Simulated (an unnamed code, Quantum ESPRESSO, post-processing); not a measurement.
# Charging Ag(111), 4 layers, one monolayer of Li on fcc sites, part 4 of 7

Aim: potential against charge for Ag(111), 4 layers, one monolayer of Li on fcc sites facing a metal electrode, and the capacitance that follows.

Quantum ESPRESSO 7.5; plane-wave DFT, PBE, GBRV ultrasoft pseudopotentials; geometry by the unnamed code with PAW datasets.

So far. Step 7 (Ground state): The run needed 21 iterations to bring the estimated error under 1e-08 Ry. Step 7 (Ground state): The electrode's potential over the Fermi level goes from 2.836 to 3.559 eV, the far face's from 4.511 to 4.502 eV.

## (8) Self-consistent run: charge 0.0109 e

The input, q3.in:

```
&control
  prefix = 'q3'
  outdir = './out'
  pseudo_dir = './pseudo'
  calculation = 'scf'
  tprnfor = .true.
/
&system
  ibrav = 0
  nat = 5
  ntyp = 2
  ecutwfc = 40
  ecutrho = 200
  occupations = 'smearing'
  smearing = 'mv'
  degauss = 0.02
  assume_isolated = 'esm'
  esm_bc = 'bc3'
  tot_charge = 0.0109
/
&electrons
  conv_thr = 1e-08
  mixing_beta = 0.4
  electron_maxstep = 120
  mixing_mode = 'local-TF'
  startingpot = 'file'
/
ATOMIC_SPECIES
  Ag  107.8682  ag_pbe_v1.4.uspp.F.UPF
  Li  6.9400  li_pbe_v1.4.uspp.F.UPF
CELL_PARAMETERS angstrom
  2.89206673507891 0.00000000002887 0.00000000000000
  1.44603336751446 2.50460326203269 0.00000000000000
  0.00000000000000 0.00000000000000 25.08408780300000
ATOMIC_POSITIONS crystal
  Ag  -0.000000000000 -0.000000000000 -0.069349329599
  Ag  0.333333333333 0.333333333333 0.024788540601
  Ag  0.666666666667 0.666666666667 0.120429363298
  Ag  -0.000000000000 -0.000000000000 0.217588327960
  Li  0.333333333333 0.333333333333 0.302174220258
K_POINTS automatic
  12 12 1 0 0 0
```

On the command line:

```console
cp -r out/q2.save out/q3.save
OMP_NUM_THREADS=1 mpirun -n 4 pw.x -nk 4 -in q3.in > q3.out
```

Output:

```text
[banner, memory and clock lines left out]
Program PWSCF v.7.5 starts
[...]
Message from routine setup:
[...]
number of electrons       =        78.99
     number of Kohn-Sham states=           47
     kinetic-energy cutoff     =      40.0000  Ry
     charge density cutoff     =     200.0000  Ry
[...]
number of k points=    19  Marzari-Vanderbilt smearing, width (Ry)=  0.0200
[...]
Dense  grid:    58797 G-vectors     FFT dimensions: (  25,  25, 216)
[...]
The initial density is read from file :
[...]
negative rho (up, down):  1.742E-03 0.000E+00
     Starting wfcs are   57 randomized atomic wfcs
[...]
negative rho (up, down):  1.954E-03 0.000E+00
[...]
estimated scf accuracy    <       0.82010894 Ry
[...]
negative rho (up, down):  2.042E-03 0.000E+00
[...]
estimated scf accuracy    <       0.26459280 Ry
[...]
negative rho (up, down):  1.504E-03 0.000E+00
[...]
estimated scf accuracy    <       0.09070335 Ry
[...]
negative rho (up, down):  1.097E-03 0.000E+00
[...]
estimated scf accuracy    <       0.00534718 Ry
[...]
negative rho (up, down):  8.397E-04 0.000E+00
[...]
estimated scf accuracy    <       0.01035246 Ry
[...]
negative rho (up, down):  5.828E-04 0.000E+00
[...]
estimated scf accuracy    <       0.00622924 Ry
[...]
negative rho (up, down):  5.379E-04 0.000E+00
[...]
estimated scf accuracy    <       0.00241552 Ry
[...]
negative rho (up, down):  5.981E-04 0.000E+00
[...]
estimated scf accuracy    <       0.00157032 Ry
[...]
negative rho (up, down):  9.126E-04 0.000E+00
[...]
estimated scf accuracy    <       0.00058114 Ry
[...]
negative rho (up, down):  1.074E-03 0.000E+00
[...]
estimated scf accuracy    <       0.00182902 Ry
[...]
negative rho (up, down):  1.565E-03 0.000E+00
[...]
estimated scf accuracy    <       0.00021872 Ry
[...]
negative rho (up, down):  1.669E-03 0.000E+00
[...]
estimated scf accuracy    <       0.00007472 Ry
[...]
negative rho (up, down):  1.753E-03 0.000E+00
[...]
estimated scf accuracy    <       0.00000175 Ry
[...]
negative rho (up, down):  1.762E-03 0.000E+00
[...]
estimated scf accuracy    <       0.00000241 Ry
[...]
negative rho (up, down):  1.778E-03 0.000E+00
[...]
estimated scf accuracy    <       0.00000032 Ry
[...]
negative rho (up, down):  1.784E-03 0.000E+00
[...]
estimated scf accuracy    <       0.00000026 Ry
[...]
negative rho (up, down):  1.784E-03 0.000E+00
[...]
estimated scf accuracy    <       0.00000009 Ry
[...]
negative rho (up, down):  1.784E-03 0.000E+00
[...]
estimated scf accuracy    <       0.00000013 Ry
[...]
negative rho (up, down):  1.785E-03 0.000E+00
[...]
estimated scf accuracy    <       0.00000002 Ry
[...]
negative rho (up, down):  1.788E-03 0.000E+00
[...]
the Fermi energy is    -4.3143 ev
!    total energy              =   -1196.92497758 Ry
     estimated scf accuracy    <          6.3E-09 Ry
     smearing contrib. (-TS)   =       0.00029372 Ry
     internal energy E=F+TS    =   -1196.92527130 Ry
[...]
one-electron contribution = -101691.62023948 Ry
     hartree contribution      =   50822.72826756 Ry
     xc contribution           =    -119.28195870 Ry
     ewald contribution        =   49791.24865932 Ry
     convergence has been achieved in  20 iterations
     negative rho (up, down):  1.788E-03 0.000E+00
[...]
Total force =     0.008845     Total SCF correction =     0.000830
[...]
```

Hardware: 4 MPI ranks of Arm Neoverse V1, shared host.

Numbers from this step:

```
Fermi energy                                                   : -4.314 eV
vacuum line at the lower end of the cell, over the Fermi level : 4.499 eV
slope of the potential above                                   : 0.2781 eV/Å
vacuum line at the upper end of the cell, over the Fermi level : 4.316 eV
```

The electrode's potential over the Fermi level goes from 3.559 to 4.316 eV, the far face's from 4.502 to 4.499 eV.

## (9) SCF with pw.x: charge 0.0217 e

q4.in, as its differences from the input of step 8:

```diff
@@ -1,3 +1,3 @@
 &control
-  prefix = 'q3'
+  prefix = 'q4'
   outdir = './out'
@@ -18,3 +18,3 @@
   esm_bc = 'bc3'
-  tot_charge = 0.0109
+  tot_charge = 0.0217
 /
```

On the command line:

```console
cp -r out/q3.save out/q4.save
OMP_NUM_THREADS=1 mpirun -n 4 pw.x -nk 4 -in q4.in > q4.out
```

Output:

```text
[banner, memory and clock lines left out]
Program PWSCF v.7.5 starts
[...]
Message from routine setup:
[...]
number of electrons       =        78.98
     number of Kohn-Sham states=           47
     kinetic-energy cutoff     =      40.0000  Ry
     charge density cutoff     =     200.0000  Ry
[...]
number of k points=    19  Marzari-Vanderbilt smearing, width (Ry)=  0.0200
[...]
Dense  grid:    58797 G-vectors     FFT dimensions: (  25,  25, 216)
[...]
The initial density is read from file :
[...]
negative rho (up, down):  1.788E-03 0.000E+00
     Starting wfcs are   57 randomized atomic wfcs
[...]
negative rho (up, down):  1.972E-03 0.000E+00
[...]
estimated scf accuracy    <       0.79070516 Ry
[...]
negative rho (up, down):  2.099E-03 0.000E+00
[...]
estimated scf accuracy    <       0.26351136 Ry
[...]
negative rho (up, down):  1.560E-03 0.000E+00
[...]
estimated scf accuracy    <       0.08661327 Ry
[...]
negative rho (up, down):  1.145E-03 0.000E+00
[...]
estimated scf accuracy    <       0.00432781 Ry
[...]
negative rho (up, down):  8.784E-04 0.000E+00
[...]
estimated scf accuracy    <       0.00873941 Ry
[...]
negative rho (up, down):  6.390E-04 0.000E+00
[...]
estimated scf accuracy    <       0.00567781 Ry
[...]
negative rho (up, down):  5.753E-04 0.000E+00
[...]
estimated scf accuracy    <       0.00271209 Ry
[...]
negative rho (up, down):  6.425E-04 0.000E+00
[...]
estimated scf accuracy    <       0.00123580 Ry
[...]
negative rho (up, down):  9.921E-04 0.000E+00
[...]
estimated scf accuracy    <       0.00045339 Ry
[...]
negative rho (up, down):  1.067E-03 0.000E+00
[...]
estimated scf accuracy    <       0.00196192 Ry
[...]
negative rho (up, down):  1.586E-03 0.000E+00
[...]
estimated scf accuracy    <       0.00025754 Ry
[...]
negative rho (up, down):  1.634E-03 0.000E+00
[...]
estimated scf accuracy    <       0.00002161 Ry
[...]
negative rho (up, down):  1.707E-03 0.000E+00
[...]
estimated scf accuracy    <       0.00000552 Ry
[...]
negative rho (up, down):  1.812E-03 0.000E+00
[...]
estimated scf accuracy    <       0.00000171 Ry
[...]
negative rho (up, down):  1.811E-03 0.000E+00
[...]
estimated scf accuracy    <       0.00000185 Ry
[...]
negative rho (up, down):  1.824E-03 0.000E+00
[...]
estimated scf accuracy    <       0.00000093 Ry
[...]
negative rho (up, down):  1.828E-03 0.000E+00
[...]
estimated scf accuracy    <       0.00000009 Ry
[...]
negative rho (up, down):  1.835E-03 0.000E+00
[...]
estimated scf accuracy    <       0.00000006 Ry
[...]
negative rho (up, down):  1.826E-03 0.000E+00
[...]
estimated scf accuracy    <       0.00000004 Ry
[...]
negative rho (up, down):  1.827E-03 0.000E+00
[...]
estimated scf accuracy    <       0.00000007 Ry
[...]
negative rho (up, down):  1.846E-03 0.000E+00
[...]
estimated scf accuracy    <       0.00000006 Ry
[...]
negative rho (up, down):  1.839E-03 0.000E+00
[...]
estimated scf accuracy    <       0.00000002 Ry
[...]
negative rho (up, down):  1.838E-03 0.000E+00
[...]
estimated scf accuracy    <       0.00000002 Ry
[...]
negative rho (up, down):  1.832E-03 0.000E+00
[...]
the Fermi energy is    -5.0945 ev
!    total energy              =   -1196.91929319 Ry
     estimated scf accuracy    <          5.0E-09 Ry
     smearing contrib. (-TS)   =       0.00037372 Ry
     internal energy E=F+TS    =   -1196.91966691 Ry
[...]
one-electron contribution = -101687.04835084 Ry
     hartree contribution      =   50818.15887128 Ry
     xc contribution           =    -119.27884667 Ry
     ewald contribution        =   49791.24865932 Ry
     convergence has been achieved in  24 iterations
     negative rho (up, down):  1.832E-03 0.000E+00
[...]
Total force =     0.008817     Total SCF correction =     0.000942
[...]
```

This step gave:

| Item | Value |
| --- | --- |
| Fermi energy | -5.095 eV |
| vacuum line at the lower end of the cell, over the Fermi level | 4.490 eV |
| slope of the potential above | 0.5457 eV/Å |
| vacuum line at the upper end of the cell, over the Fermi level | 5.095 eV |

The electrode's potential over the Fermi level goes from 4.316 to 5.095 eV, the far face's from 4.499 to 4.490 eV.

## (10) Ground state: charge 0.0435 e

q5.in, as its differences from the input of step 9:

```diff
@@ -1,3 +1,3 @@
 &control
-  prefix = 'q4'
+  prefix = 'q5'
   outdir = './out'
@@ -18,3 +18,3 @@
   esm_bc = 'bc3'
-  tot_charge = 0.0217
+  tot_charge = 0.0435
 /
```

On the command line:

```console
cp -r out/q4.save out/q5.save
OMP_NUM_THREADS=1 mpirun -n 4 pw.x -nk 4 -in q5.in > q5.out
```

Output:

```text
[banner, memory and clock lines left out]
Program PWSCF v.7.5 starts
[...]
Message from routine setup:
[...]
number of electrons       =        78.96
     number of Kohn-Sham states=           47
     kinetic-energy cutoff     =      40.0000  Ry
     charge density cutoff     =     200.0000  Ry
[...]
number of k points=    19  Marzari-Vanderbilt smearing, width (Ry)=  0.0200
[...]
Dense  grid:    58797 G-vectors     FFT dimensions: (  25,  25, 216)
[...]
The initial density is read from file :
[...]
negative rho (up, down):  1.831E-03 0.000E+00
     Starting wfcs are   57 randomized atomic wfcs
[...]
negative rho (up, down):  2.798E-03 0.000E+00
[...]
estimated scf accuracy    <       1.95525769 Ry
[...]
negative rho (up, down):  5.745E-03 0.000E+00
[...]
estimated scf accuracy    <       1.04090354 Ry
[...]
negative rho (up, down):  3.261E-03 0.000E+00
[...]
estimated scf accuracy    <       0.44560315 Ry
[...]
negative rho (up, down):  1.878E-03 0.000E+00
[...]
estimated scf accuracy    <       0.02306909 Ry
[...]
negative rho (up, down):  6.993E-04 0.000E+00
[...]
estimated scf accuracy    <       0.06654190 Ry
[...]
negative rho (up, down):  5.109E-04 0.000E+00
[...]
estimated scf accuracy    <       0.03844200 Ry
[...]
negative rho (up, down):  2.602E-04 0.000E+00
[...]
estimated scf accuracy    <       0.01863667 Ry
[...]
negative rho (up, down):  1.723E-04 0.000E+00
[...]
estimated scf accuracy    <       0.01680868 Ry
[...]
negative rho (up, down):  2.713E-04 0.000E+00
[...]
estimated scf accuracy    <       0.00913134 Ry
[...]
negative rho (up, down):  3.851E-04 0.000E+00
[...]
estimated scf accuracy    <       0.00108528 Ry
[...]
negative rho (up, down):  5.577E-04 0.000E+00
[...]
estimated scf accuracy    <       0.00163144 Ry
[...]
negative rho (up, down):  1.618E-03 0.000E+00
[...]
estimated scf accuracy    <       0.00011477 Ry
[...]
negative rho (up, down):  1.375E-03 0.000E+00
[...]
estimated scf accuracy    <       0.00005888 Ry
[...]
negative rho (up, down):  1.790E-03 0.000E+00
[...]
estimated scf accuracy    <       0.00010155 Ry
[...]
negative rho (up, down):  1.823E-03 0.000E+00
[...]
estimated scf accuracy    <       0.00001187 Ry
[...]
negative rho (up, down):  1.812E-03 0.000E+00
[...]
estimated scf accuracy    <       0.00000477 Ry
[...]
negative rho (up, down):  1.835E-03 0.000E+00
[...]
estimated scf accuracy    <       0.00000633 Ry
[...]
negative rho (up, down):  1.910E-03 0.000E+00
[...]
estimated scf accuracy    <       0.00000418 Ry
[...]
negative rho (up, down):  1.911E-03 0.000E+00
[...]
estimated scf accuracy    <       0.00000566 Ry
[...]
negative rho (up, down):  1.899E-03 0.000E+00
[...]
estimated scf accuracy    <       0.00000661 Ry
[...]
negative rho (up, down):  1.886E-03 0.000E+00
[...]
estimated scf accuracy    <       0.00001382 Ry
[...]
negative rho (up, down):  1.914E-03 0.000E+00
[...]
estimated scf accuracy    <       0.00000317 Ry
[...]
negative rho (up, down):  1.909E-03 0.000E+00
[...]
estimated scf accuracy    <       0.00000020 Ry
[...]
negative rho (up, down):  1.904E-03 0.000E+00
[...]
estimated scf accuracy    <       0.00000014 Ry
[...]
negative rho (up, down):  1.924E-03 0.000E+00
[...]
estimated scf accuracy    <       0.00000016 Ry
[...]
negative rho (up, down):  1.910E-03 0.000E+00
[...]
estimated scf accuracy    <       0.00000011 Ry
[...]
negative rho (up, down):  1.909E-03 0.000E+00
[...]
the Fermi energy is    -6.7463 ev
!    total energy              =   -1196.90766707 Ry
     estimated scf accuracy    <          2.5E-09 Ry
     smearing contrib. (-TS)   =       0.00052461 Ry
     internal energy E=F+TS    =   -1196.90819168 Ry
[...]
one-electron contribution = -101677.48008294 Ry
     hartree contribution      =   50808.59582656 Ry
     xc contribution           =    -119.27259462 Ry
     ewald contribution        =   49791.24865932 Ry
     convergence has been achieved in  27 iterations
     negative rho (up, down):  1.909E-03 0.000E+00
[...]
Total force =     0.009310     Total SCF correction =     0.000375
[...]
```

This step gave:

```
Fermi energy                                                   : -6.746 eV
vacuum line at the lower end of the cell, over the Fermi level : 4.500 eV
slope of the potential above                                   : 1.087 eV/Å
vacuum line at the upper end of the cell, over the Fermi level : 6.745 eV
```

The electrode's potential over the Fermi level goes from 5.095 to 6.745 eV, the far face's from 4.490 to 4.500 eV.

Gauss's law asks for a slope of 180.95 q/A = 1.087 eV/Å in the gap; the run gives 1.087.

Each curve counts from the Fermi level of its own run.

The potential energy (potential at -0.0217 e) oscillates, so the rows of the table below give means over windows of 2.44 Å about each position, cut where the curve ends. Its maxima inside the range that stand out by 2 % of the span (Å: eV): -0.6: 0.726, 1.9: 0.992, 4.2: 1.11, 6.6: 0.623, 10.1: 3.18. Its minima: -1.7: -22.6, 0.6: -22.7, 3.0: -22.6, 5.5: -22.7, 7.7: -3.56.

The runs together. Table of potential energy by z; means over each step:

```csv
z (Å),potential at -0.0217 e (eV),potential at -0.0109 e (eV),potential at 0 e (eV),potential at 0.0109 e (eV),potential at 0.0217 e (eV),potential at 0.0435 e (eV)
-11.32,4.51,4.51,4.50,4.50,4.49,4.50
-8.88,4.50,4.50,4.49,4.49,4.49,4.50
-6.44,4.48,4.49,4.49,4.49,4.48,4.50
-4.00,3.96,3.97,3.97,3.98,3.97,3.98
-1.56,-8.43,-8.42,-8.42,-8.42,-8.42,-8.42
0.88,-8.60,-8.59,-8.59,-8.59,-8.59,-8.59
3.32,-8.40,-8.39,-8.39,-8.39,-8.39,-8.39
5.76,-8.56,-8.56,-8.56,-8.56,-8.56,-8.56
8.20,-0.517,-0.536,-0.558,-0.579,-0.601,-0.639
10.64,2.97,3.18,3.42,3.69,3.98,4.63
```

## (11) Potential against charge, and the capacitance

Numbers from this step:

```
mean capacitance (straight-line fit) : 3.135 μF/cm²
effective gap ε₀/C                   : 2.824 Å
```

Electrode's potential less the Fermi level against charge of the slab:

```csv
charge of the slab (1e13 e/cm²),electrode's potential less the Fermi level (eV)
-3.00,2.16
-1.50,2.84
0.00,3.56
1.50,4.32
3.00,5.09
6.01,6.75
```

The differential capacitance by charge of the slab:

```csv
charge of the slab (1e13 e/cm²),differential capacitance (μF/cm²)
-2.25,3.52
-0.75,3.33
0.75,3.19
2.25,3.07
4.50,2.92
```

(Part 4 of 7 ends here.)

[Logs are printed without paths, hosts, clocks, repeated set-up lines and the standing remarks that a program may print on its own settings, such as how far it seeks lower states.]

[Hosts, paths, dates, database ids (printed as entryN), source tags and the programs' standing remarks are cut or masked in the printed files.]

[Maps of the electrostatic potential energy from the unnamed code leave out the sawtooth potential of an applied field or a dipole correction, so their vacuum need not be flat; planar profiles and work functions include it.]
